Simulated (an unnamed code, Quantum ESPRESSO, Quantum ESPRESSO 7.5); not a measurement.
# Charging Ta(110), 4 layers, one monolayer of H on top sites

Aim: potential against charge for Ta(110), 4 layers, one monolayer of H on top sites facing a metal electrode, and the capacitance that follows.

Calculated with Quantum ESPRESSO 7.5; plane-wave DFT, PBE, GBRV ultrasoft pseudopotentials (geometry by the unnamed code with PAW datasets; geometry under PBE).

**1. Starting point**

The cell holds 5 atoms: 4 Ta and 1 H. Its edges and angles: a = 2.867 Å, b = 2.867 Å, c = 25.022 Å, α = 90.0°, β = 90.0°, γ = 70.5°. It derives from Ta. Vacuum lies along c.

**2. Relaxation with the unnamed code**

The geometry comes first, from a plane-wave PAW code, so that the later runs on this slab share one structure.

Input file input.yaml:

```yaml
crystal:
  lattice:
    - [2.3405234457, -1.655, 0.0]
    - [2.3405234457, 1.655, 0.0]
    - [0.0, 0.0, 25.0215703372]
  atoms:
    - { symbol: Ta, position: [0.0, 0.0, 0.3117310343] }
    - { symbol: Ta, position: [0.5, 0.5, 0.4052712643] }
    - { symbol: Ta, position: [0.0, 0.0, 0.4988114944] }
    - { symbol: Ta, position: [0.5, 0.5, 0.5923517244] }
    - { symbol: H, position: [0.5, 0.5, 0.672682414] }
kpoints:
  mp_grid: { grid: [10, 10, 1] }
hamiltonian:
  xc: pbe
scf:
  occupations: { method: fermi_dirac, width: 0.1 }
  convergence: { dr2_threshold: 1.0e-08 }
efield:
  axis: 3
  dipole_correction: true
  ramp_position: 0.97
  ramp_width: 0.04
relax:
  f_tol: 0.01
  constraints: [{ sites: [0, 1] }]
output:
  write_potential: true
  write_density: true
  volumetric_format: npy
```

On the command line:

```
dft run input.yaml --threads 2 --pin off --max-ram 4096MiB --backend cpu --events-out ev --progress --plain --runs-dir out
```

Numbers of over 12 decimals in the logs are rounded to 6 here.

Log:

```text
Engine: dft, aarch64-unknown-linux-gnu
Pseudopotentials: kind: paw
Pseudopotential: Ta, paw, valence charge 13, recommended cutoff 420 eV (normal), Ta.paw
Pseudopotential: H, paw, valence charge 1, recommended cutoff 420 eV (normal), H.paw
Functional definition: PBE
  parameter kappa = 0.804
  parameter beta = 0.066725
  exchange = pbe_x(kappa = kappa, mu = beta*pi^2/3)
  correlation = pbe_c(beta = beta)
Crystal: 5 atoms, lattice volume = 193.845 Å³
Basis set: ecut = 420 eV, 3793 PW (Γ), exchange–correlation on 40×40×360 points (8 copies of the dense FFT grid, shifted against one another)
Bands: 32, of which v1, the nominal top of the filled ones, is band 27 counted from 1 (26 counted from 0)
Symmetry: 4 space group operations
Space group: Cmm2 (ITA 35), of the structure as read, at distance tolerance 5.8e-5 Å
k-points: 31 of 100
Non-local potential: Ta, projectors of the file, l = 0: 3, l = 1: 2, l = 2: 2, l = 3: 1
Non-local potential: H, projectors of the file, l = 0: 2, l = 1: 1
PAW form: soft (Blöchl's): semilocal exchange-correlation on the pseudo side does not see the compensation charge
PAW one-centre angular grid: Ta, 590 points (default); XC on 64 Gauss nodes
PAW one-centre angular grid: H, 110 points (default); XC on 64 Gauss nodes
Initial density: superposition of atomic densities (neutral atoms: chi_scale 0, normalization atom), corrected by the library's trained network
Initial wavefunctions: pseudopotential atomic-orbital guess
Functional: x = pbe(κ = 0.804, μ = 0.219515), c = pbe(β = 0.066725)
SCF iter   1: F=—  HF=-39742.241692 eV  |F-HF|=—  |Δ(HF+E_count)|=         —  Δρ=1.30e-2  dr2=1.63e1  ethr=1.77e-3  p=-0.047 e·Å  D=-4.42e-2 V/Å  ΔV_dip=1.11 eV  dr2_dipole=8.98e0  V_vac-E_F(+/−)=6.35/5.24 eV  ⟨swp⟩=7.8  Hψ=4885  notcnv=0
efield: sawtooth ramp at fractional position 0.9700 (set: `efield.ramp_position`, or a place that a band, a saddle search or an elastic batch's reference lends), width 0.0400; the density the first Hamiltonian is built on has a dipole p = -0.047 e·Å; the dipole correction subtracts the counter field D = -4.42e-2 V/Å, which shifts the + side's vacuum level by +1.11 eV against the − side's; the planar-averaged density in the ramp window peaks in size at 3.3e-5 e/Å³
preconditioner: auto → LDOS  [metal: Δε(μ)=0.022 eV  Ē_g=3.730 eV  σ=0.100 eV  W_gap=0.06  n_scr=16 (ndim 8)  ℏωp=12.2 eV  f_vac=0.519  D(μ)=6.42/eV (n_scr^D=46)  β→1.0]
SCF iter   2: F=—  HF=-39742.063812 eV  |F-HF|=—  |Δ(HF+E_count)|=   1.78e-1  Δρ=3.21e-3  dr2=4.69e-1  ethr=1.77e-3  p=-0.071 e·Å  D=-6.65e-2 V/Å  ΔV_dip=1.66 eV  dr2_dipole=2.43e-1  V_vac-E_F(+/−)=6.52/4.86 eV  ⟨swp⟩=1.5  Hψ=1272  notcnv=0
SCF iter   3: F=—  HF=-39742.059281 eV  |F-HF|=—  |Δ(HF+E_count)|=   4.53e-3  Δρ=1.34e-3  dr2=3.38e-2  ethr=8.85e-4  p=-0.077 e·Å  D=-7.21e-2 V/Å  ΔV_dip=1.80 eV  dr2_dipole=1.73e-2  V_vac-E_F(+/−)=6.62/4.81 eV  ⟨swp⟩=1.5  Hψ=1015  notcnv=0
SCF iter   4: F=—  HF=-39742.057072 eV  |F-HF|=—  |Δ(HF+E_count)|=   2.21e-3  Δρ=2.88e-4  dr2=1.64e-3  ethr=6.38e-5  p=-0.078 e·Å  D=-7.26e-2 V/Å  ΔV_dip=1.82 eV  dr2_dipole=5.84e-4  V_vac-E_F(+/−)=6.60/4.79 eV  ⟨swp⟩=1.9  Hψ=1262  notcnv=0
SCF iter   5: F=—  HF=-39742.057082 eV  |F-HF|=—  |Δ(HF+E_count)|=   1.03e-5  Δρ=1.02e-4  dr2=4.03e-5  ethr=3.10e-6  p=-0.078 e·Å  D=-7.29e-2 V/Å  ΔV_dip=1.82 eV  dr2_dipole=6.42e-6  V_vac-E_F(+/−)=6.61/4.78 eV  ⟨swp⟩=2.0  Hψ=1305  notcnv=0
SCF iter   6: F=—  HF=-39742.057076 eV  |F-HF|=—  |Δ(HF+E_count)|=   6.71e-6  Δρ=3.32e-5  dr2=1.49e-5  ethr=7.60e-8  p=-0.078 e·Å  D=-7.27e-2 V/Å  ΔV_dip=1.82 eV  dr2_dipole=7.87e-6  V_vac-E_F(+/−)=6.60/4.78 eV  ⟨swp⟩=3.5  Hψ=2076  notcnv=0
SCF iter   7: F=—  HF=-39742.057079 eV  |F-HF|=—  |Δ(HF+E_count)|=   3.41e-6  Δρ=8.64e-6  dr2=2.47e-7  ethr=2.80e-8  p=-0.078 e·Å  D=-7.27e-2 V/Å  ΔV_dip=1.82 eV  dr2_dipole=3.93e-8  V_vac-E_F(+/−)=6.60/4.78 eV  ⟨swp⟩=1.7  Hψ=1172  notcnv=0
SCF iter   8: F=—  HF=-39742.056954 eV  |F-HF|=—  |Δ(HF+E_count)|=   1.25e-4  Δρ=3.03e-6  dr2=3.09e-8  ethr=4.66e-10  p=-0.078 e·Å  D=-7.27e-2 V/Å  ΔV_dip=1.82 eV  dr2_dipole=3.57e-9  V_vac-E_F(+/−)=6.60/4.78 eV  ⟨swp⟩=3.1  Hψ=2049  notcnv=0
SCF iter   9: F=-39742.056954 eV  HF=-39742.056954 eV  |F-HF|=6.22e-9  |Δ(HF+E_count)|=   2.54e-8  Δρ=9.19e-7  dr2=3.24e-9  ethr=1.89e-11  p=-0.078 e·Å  D=-7.27e-2 V/Å  ΔV_dip=1.82 eV  dr2_dipole=3.06e-10  V_vac-E_F(+/−)=6.60/4.78 eV  ⟨swp⟩=11.3  Hψ=7521  notcnv=0
SCF 1 converged in 9 iterations: F = -39742.056954 eV  dr2 = 3.24e-9
  greatest PAW one-centre occupation: 0.999 electrons in one spin orbital (limit 2), on the Ta atom at site 3 (counted from 0), in its partial waves of l = 0
relax step   1: F+E_penalty+E_count = -39742.05695425 eV  Δ(F+E_penalty+E_count) = +0.000e0 eV  max|allowed force component| = 1.612e0 eV/Å  Δτ_max = 0.0000 Å  (9 SCF iters, accepted)
Initial density: handed on by an earlier stage of this run
Initial wavefunctions: those handed on with the density
SCF iter   1: F=—  HF=-39742.198022 eV  |F-HF|=—  |Δ(HF+E_count)|=         —  Δρ=1.68e-2  dr2=2.70e0  ethr=3.10e-3  p=-0.078 e·Å  D=-7.27e-2 V/Å  ΔV_dip=1.82 eV  dr2_dipole=2.99e-1  V_vac-E_F(+/−)=6.59/4.77 eV  ⟨swp⟩=6.0  Hψ=3320  notcnv=0
efield: sawtooth ramp at fractional position 0.9700 (set: `efield.ramp_position`, or a place that a band, a saddle search or an elastic batch's reference lends), width 0.0400; the density the first Hamiltonian is built on has a dipole p = -0.078 e·Å; the dipole correction subtracts the counter field D = -7.27e-2 V/Å, which shifts the + side's vacuum level by +1.82 eV against the − side's; the planar-averaged density in the ramp window peaks in size at 7.3e-6 e/Å³
preconditioner: auto → LDOS  [metal: Δε(μ)=0.044 eV  Ē_g=3.744 eV  σ=0.100 eV  W_gap=0.11  n_scr=16 (ndim 8)  ℏωp=12.2 eV  f_vac=0.523  D(μ)=5.01/eV (n_scr^D=16)  β→1.0]
SCF iter   2: F=—  HF=-39742.045373 eV  |F-HF|=—  |Δ(HF+E_count)|=   1.53e-1  Δρ=5.21e-3  dr2=1.37e-1  ethr=3.10e-3  p=-0.072 e·Å  D=-6.73e-2 V/Å  ΔV_dip=1.68 eV  dr2_dipole=6.65e-3  V_vac-E_F(+/−)=6.47/4.79 eV  ⟨swp⟩=2.4  Hψ=1721  notcnv=0
SCF iter   3: F=—  HF=-39742.032336 eV  |F-HF|=—  |Δ(HF+E_count)|=   1.30e-2  Δρ=2.39e-3  dr2=4.34e-2  ethr=2.58e-4  p=-0.074 e·Å  D=-6.87e-2 V/Å  ΔV_dip=1.72 eV  dr2_dipole=4.50e-3  V_vac-E_F(+/−)=6.51/4.79 eV  ⟨swp⟩=2.5  Hψ=1878  notcnv=0
SCF iter   4: F=—  HF=-39742.026135 eV  |F-HF|=—  |Δ(HF+E_count)|=   6.20e-3  Δρ=5.91e-4  dr2=3.98e-3  ethr=8.18e-5  p=-0.074 e·Å  D=-6.92e-2 V/Å  ΔV_dip=1.73 eV  dr2_dipole=7.62e-4  V_vac-E_F(+/−)=6.52/4.79 eV  ⟨swp⟩=2.3  Hψ=1527  notcnv=0
[...]
preconditioner: auto → LDOS  [metal: Δε(μ)=0.004 eV  Ē_g=3.709 eV  σ=0.100 eV  W_gap=0.01  n_scr=16 (ndim 8)  ℏωp=12.2 eV  f_vac=0.523  D(μ)=5.23/eV (n_scr^D=16)  β→1.0]
SCF iter   2: F=—  HF=-39742.235290 eV  |F-HF|=—  |Δ(HF+E_count)|=   3.54e-2  Δρ=2.85e-3  dr2=2.58e-2  ethr=1.21e-3  p=-0.081 e·Å  D=-7.60e-2 V/Å  ΔV_dip=1.90 eV  dr2_dipole=1.37e-3  V_vac-E_F(+/−)=6.69/4.79 eV  ⟨swp⟩=2.4  Hψ=1439  notcnv=0
SCF iter   3: F=—  HF=-39742.234310 eV  |F-HF|=—  |Δ(HF+E_count)|=   9.80e-4  Δρ=1.51e-3  dr2=1.90e-2  ethr=4.88e-5  p=-0.078 e·Å  D=-7.24e-2 V/Å  ΔV_dip=1.81 eV  dr2_dipole=1.87e-3  V_vac-E_F(+/−)=6.59/4.78 eV  ⟨swp⟩=3.0  Hψ=2125  notcnv=0
SCF iter   4: F=—  HF=-39742.231445 eV  |F-HF|=—  |Δ(HF+E_count)|=   2.87e-3  Δρ=3.32e-4  dr2=3.92e-4  ethr=3.58e-5  p=-0.078 e·Å  D=-7.29e-2 V/Å  ΔV_dip=1.83 eV  dr2_dipole=8.57e-5  V_vac-E_F(+/−)=6.61/4.79 eV  ⟨swp⟩=2.1  Hψ=1493  notcnv=0
SCF iter   5: F=—  HF=-39742.231502 eV  |F-HF|=—  |Δ(HF+E_count)|=   5.73e-5  Δρ=8.66e-5  dr2=1.40e-5  ethr=7.39e-7  p=-0.078 e·Å  D=-7.31e-2 V/Å  ΔV_dip=1.83 eV  dr2_dipole=9.44e-8  V_vac-E_F(+/−)=6.61/4.79 eV  ⟨swp⟩=3.0  Hψ=1780  notcnv=0
SCF iter   6: F=—  HF=-39742.231497 eV  |F-HF|=—  |Δ(HF+E_count)|=   5.43e-6  Δρ=2.20e-5  dr2=1.61e-6  ethr=2.63e-8  p=-0.078 e·Å  D=-7.31e-2 V/Å  ΔV_dip=1.83 eV  dr2_dipole=3.18e-7  V_vac-E_F(+/−)=6.62/4.79 eV  ⟨swp⟩=2.7  Hψ=1855  notcnv=0
SCF iter   7: F=—  HF=-39742.231374 eV  |F-HF|=—  |Δ(HF+E_count)|=   1.22e-4  Δρ=5.46e-6  dr2=4.69e-8  ethr=3.04e-9  p=-0.078 e·Å  D=-7.31e-2 V/Å  ΔV_dip=1.83 eV  dr2_dipole=2.87e-10  V_vac-E_F(+/−)=6.62/4.79 eV  ⟨swp⟩=2.7  Hψ=1791  notcnv=0
SCF iter   8: F=-39742.231374 eV  HF=-39742.231374 eV  |F-HF|=2.56e-8  |Δ(HF+E_count)|=   9.14e-8  Δρ=2.08e-6  dr2=7.07e-9  ethr=1.89e-11  p=-0.078 e·Å  D=-7.31e-2 V/Å  ΔV_dip=1.83 eV  dr2_dipole=2.94e-11  V_vac-E_F(+/−)=6.62/4.79 eV  ⟨swp⟩=11.2  Hψ=7725  notcnv=0
SCF 3 converged in 8 iterations: F = -39742.231374 eV  dr2 = 7.07e-9
relax step   3: F+E_penalty+E_count = -39742.23137449 eV  Δ(F+E_penalty+E_count) = -1.744e-1 eV  max|allowed force component| = 2.136e-1 eV/Å  Δτ_max = 0.0955 Å  (8 SCF iters, accepted)
[...]
relax step   4: F+E_penalty+E_count = -39742.23344812 eV  Δ(F+E_penalty+E_count) = -2.074e-3 eV  max|allowed force component| = 6.274e-2 eV/Å  Δτ_max = 0.0621 Å  (8 SCF iters, accepted)
[...]
relax step   5: F+E_penalty+E_count = -39742.23436066 eV  Δ(F+E_penalty+E_count) = -9.125e-4 eV  max|allowed force component| = 1.108e-2 eV/Å  Δτ_max = 0.0275 Å  (7 SCF iters, accepted)
SCF iter   1: F=—  HF=-39742.234504 eV  |F-HF|=—  |Δ(HF+E_count)|=         —  Δρ=1.14e-4  dr2=8.05e-5  ethr=8.16e-7  p=-0.078 e·Å  D=-7.26e-2 V/Å  ΔV_dip=1.82 eV  dr2_dipole=3.12e-8  V_vac-E_F(+/−)=6.61/4.80 eV  ⟨swp⟩=2.0  Hψ=1758  notcnv=0
efield: sawtooth ramp at fractional position 0.9700 (set: `efield.ramp_position`, or a place that a band, a saddle search or an elastic batch's reference lends), width 0.0400; the density the first Hamiltonian is built on has a dipole p = -0.078 e·Å; the dipole correction subtracts the counter field D = -7.26e-2 V/Å, which shifts the + side's vacuum level by +1.82 eV against the − side's; the planar-averaged density in the ramp window peaks in size at 5.8e-6 e/Å³
preconditioner: auto → LDOS  [metal: Δε(μ)=0.025 eV  Ē_g=3.722 eV  σ=0.100 eV  W_gap=0.06  n_scr=16 (ndim 8)  ℏωp=12.2 eV  f_vac=0.523  D(μ)=5.11/eV (n_scr^D=16)  β→1.0]
SCF iter   2: F=—  HF=-39742.234492 eV  |F-HF|=—  |Δ(HF+E_count)|=   1.20e-5  Δρ=2.95e-5  dr2=3.30e-6  ethr=1.52e-7  p=-0.078 e·Å  D=-7.26e-2 V/Å  ΔV_dip=1.82 eV  dr2_dipole=5.86e-7  V_vac-E_F(+/−)=6.61/4.79 eV  ⟨swp⟩=1.9  Hψ=1323  notcnv=0
SCF iter   3: F=—  HF=-39742.234367 eV  |F-HF|=—  |Δ(HF+E_count)|=   1.25e-4  Δρ=1.28e-5  dr2=8.65e-7  ethr=6.23e-9  p=-0.078 e·Å  D=-7.26e-2 V/Å  ΔV_dip=1.82 eV  dr2_dipole=4.10e-8  V_vac-E_F(+/−)=6.61/4.79 eV  ⟨swp⟩=2.7  Hψ=2051  notcnv=0
SCF iter   4: F=—  HF=-39742.234367 eV  |F-HF|=—  |Δ(HF+E_count)|=   6.90e-8  Δρ=3.12e-6  dr2=3.98e-8  ethr=1.63e-9  p=-0.078 e·Å  D=-7.26e-2 V/Å  ΔV_dip=1.82 eV  dr2_dipole=1.86e-9  V_vac-E_F(+/−)=6.61/4.79 eV  ⟨swp⟩=2.1  Hψ=1552  notcnv=0
SCF iter   5: F=-39742.234367 eV  HF=-39742.234367 eV  |F-HF|=6.02e-9  |Δ(HF+E_count)|=   4.57e-8  Δρ=6.59e-7  dr2=1.60e-9  ethr=1.89e-11  p=-0.078 e·Å  D=-7.26e-2 V/Å  ΔV_dip=1.82 eV  dr2_dipole=5.02e-10  V_vac-E_F(+/−)=6.61/4.79 eV  ⟨swp⟩=11.4  Hψ=7620  notcnv=0
SCF 6 converged in 5 iterations: F = -39742.234367 eV  dr2 = 1.60e-9
relax step   6: F+E_penalty+E_count = -39742.23436696 eV  Δ(F+E_penalty+E_count) = -6.295e-6 eV  max|allowed force component| = 2.841e-4 eV/Å  Δτ_max = 0.0018 Å  (5 SCF iters, accepted)
NSCF: frozen V_eff on 31 k-points
the band table was solved once a step of the walk had ended and its energy, with any forces and stress, was formed, with the checks that follow a solve (4995 applications of the Hamiltonian). They found nothing against the state; the energy, forces and stress were not computed again (output.eigenvalues in the input reference)
SCF converged after 5 iterations
Free energy (F): -39742.234367 eV
Harris-Foulkes:  -39742.234367 eV  (|F-HF|=6.02e-9)
Internal energy: -39742.063737 eV  (E = F + TS)
E sigma→0 (E₀):  -39742.149052 eV
Entropy (-TS):   -0.170630 eV (-34.126 meV/atom)
Fermi energy:    3.577397 eV
Dipole field:    D = -0.072528 V/Å  (p = -0.077696 e·Å, saw-weighted, corrected)
Work function:   Φ+ = 6.6099 eV   Φ− = 4.7952 eV
Levels:          The Fermi level and band energies are counted from a zero that moves with the ramp; work functions are not
--- Per-component energies (eV) ---
  E_band       = -1202.948370
  E_kinetic    = 1469.725093
  E_local      = -54797.945674  (includes V_loc(G=0)·N_el)
  E_nonlocal   = 60.497039
  E_hartree    = 26670.616892
  E_xc         = -878.518084
  E_vxc        = -822.028784  (∫ρ·V_xc dr)
  E_paw        = -33586.165514  (= ΣΔE_a)
  E_vpaw       = -451.224731  (= ΣTr[D̂ρ^β])
  E_aug_tail   = -0.000540  (compensation charges beyond the density's cutoff)
  E_efield     = 0.002818  (sawtooth field / dipole correction)
  E_vefield    = -3.201777  (∫n·V_field dr)
  E_ewald      = 21319.724234
  E_smearing   = -0.170630  (= −TS)
  E_closure    = -0.000000  (closes the sum)
  Σ components = -39742.234367   (vs F -39742.234367, Δ=0.00e0)
--- Forces (eV/Å), atoms counted from 1 ---
  atom   1  Ta     0.00000000     0.00000000     0.34943459
  atom   2  Ta     0.00000000     0.00000000    -0.34925828
  atom   3  Ta     0.00000000     0.00000000    -0.00008747
  atom   4  Ta     0.00000000     0.00000000     0.00019295
  atom   5  H      0.00000000     0.00000000    -0.00028412
  max |Σ_I F_I| component: 2.32e-6 eV/Å
--- Band table (eV; the first three rows and the last of 31) ---
  k-point 0: bands = [... 23 lower, 3.1852, 3.2305, 3.6013, 3.9114, 4.0805, 4.5058, 4.7371, 6.1097, ... 1 higher]
  k-point 1: bands = [... 23 lower, 3.1346, 3.2267, 3.3631, 3.8197, 4.1226, 4.1766, 4.7582, 6.1584, ... 1 higher]
  k-point 2: bands = [... 23 lower, 2.9117, 2.9491, 3.2209, 3.3935, 3.4419, 4.3071, 5.0305, 6.4399, ... 1 higher]
  k-point 30: bands = [... 23 lower, 2.5064, 2.8362, 3.9409, 5.1659, 5.5406, 5.9198, 6.0383, 6.3806, ... 1 higher]
--- Relaxed structure (6 steps of the walk, 5 accepted, 0 SCFs on fresh bases) ---
  F+E_penalty+E_count = -39742.23436696 eV   max|allowed force component| = 2.841e-4 eV/Å
  atoms:
    - { symbol: Ta, position: [0.0, 0.0, 0.3117310343] }
    - { symbol: Ta, position: [0.5, 0.5, 0.4052712643] }
    - { symbol: Ta, position: [0.0, 0.0, 0.498018] }
    - { symbol: Ta, position: [0.5, 0.5, 0.595376] }
    - { symbol: H, position: [0.5, 0.5, 0.667437] }
```

Elapsed: 37 s, on 2 threads of Arm Neoverse V2, shared host; peak memory 0.47 GiB; 73 s of CPU time.

The steps of the relaxation:

| step | energy less that of the first step (eV) | largest force component (eV/Å) |
| --- | --- | --- |
| 1 | 0.0000 | 1.6119 |
| 2 | 0.0312 | 2.7823 |
| 3 | -0.1744 | 0.2136 |
| 4 | -0.1765 | 0.0627 |
| 5 | -0.1774 | 0.0111 |
| 6 | -0.1774 | 0.0003 |

Relaxation step 2 was tried and not accepted.

Forces are held to the 4 operations that the run works with; a distortion that breaks them can't arise in this run.

The atoms that moved most (Å):

| atom | dx | dy | dz | length |
| --- | --- | --- | --- | --- |
| H5 | 0.000 | 0.000 | -0.131 | 0.131 |
| Ta4 | 0.000 | 0.000 | 0.076 | 0.076 |
| Ta3 | 0.000 | 0.000 | -0.020 | 0.020 |

The relaxed structure:

```xyz
5
Lattice="2.3405 -1.6550 0.0000 2.3405 1.6550 0.0000 0.0000 0.0000 25.0216" Properties=species:S:1:pos:R:3
Ta    0.0000    0.0000    7.8000
Ta    2.3405    0.0000   10.1405
Ta    0.0000    0.0000   12.4612
Ta    2.3405    0.0000   14.8973
H     2.3405    0.0000   16.7003
```

The relaxation lowers the energy by 35 meV an atom. Held were the atoms numbered 1 and 2; the forces quoted are those on the free ones.

Read from the output:

| Property | Result |
| --- | --- |
| free energy | -39742.2344 eV |
| energy at zero smearing | -39742.1491 eV |
| smearing term TS | 0.1706 eV |
| Fermi energy | 3.577 eV |
| symmetry operations | 4 |
| work function of the upper face | 6.610 eV |
| work function of the lower face | 4.795 eV |
| dipole along the normal | -0.07770 e·Å |

[end of part 1 of 5]

[Logs are printed without paths, hosts, clocks, repeated set-up lines and the standing remarks that a program may print on its own settings, such as how far it seeks lower states.]

[Hosts, paths, dates, database ids (printed as entryN), source tags and the programs' standing remarks are cut or masked in the printed files.]

[Maps of the electrostatic potential energy from the unnamed code leave out the sawtooth potential of an applied field or a dipole correction, so their vacuum need not be flat; planar profiles and work functions include it.]
